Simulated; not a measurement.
Computed results, one entry a study.

## The VSi2P4 monolayer between two gates

The cell holds 7 atoms: 4 P, 2 Si and 1 V. Its edges and angles: a = 3.391 Å, b = 3.391 Å, c = 47.478 Å, α = 90.0°, β = 90.0°, γ = 120.0°. Vacuum lies along c.

| Quantity | Value |
| --- | --- |
| method | plane-wave DFT, PBEsol-D3(BJ), built-in PAW (and 1 further level or step) |
| program | unnamed code |
| settings of one run | cutoff 420 eV, 36×36×1 k-mesh, Fermi-Dirac occupations, smearing width 0.05 eV, collinear spin, 1 layers, stack VSi2P4 monolayer, gates two, alike, added electrons 0, PAW set soft 2, distance from the layer to a gate 5 Å, starting moments 0 0 -0.01 0.38 -0.01 0 0 μB |
| cost | 10 runs, 67 min in all on 4 threads of Arm Neoverse V2, shared host (the runs of this entry) |
| notes | In doubt: warnings of the run leave room for a lower electronic state (in some of the runs), so energies may not be the lowest and differences between runs may mislead. The run is spin-polarised, with a total moment of 0.47 μB a cell (absolute 0.55). The program’s warnings: xc potential rough in thin density. The outer anions sit over the metal atoms, one of several polytypes of such layers and not the lowest for every compound. |
| gap with uncharged gates | none |
| gate voltage at 10×10¹³ holes per cm² | -3.72 V |
| gate voltage at 10×10¹³ electrons per cm² | +3.63 V |
| total capacitance near 6.5×10¹³ holes per cm² | 4.30 µF/cm² |

Putting 10×10¹³ holes per cm² on the layer takes -3.72 V on the gates; how far the Fermi level moves against the bands is taken for single layers without spin and with an even electron count alone. Plates 5 Å apart on both sides would give 3.54 µF/cm² in vacuum; the computed total runs from 4.3 to 4.44 µF/cm². A value over that of the plates means that the screening charge has its centre outside the outer atoms; a low density of states works the other way.

[Hosts, paths, dates, database ids (printed as entryN), source tags and the programs' standing remarks are cut or masked in the printed files.]

[Maps of the electrostatic potential energy from the program leave out the sawtooth potential of an applied field or a dipole correction, so their vacuum need not be flat; planar profiles and work functions include it.]
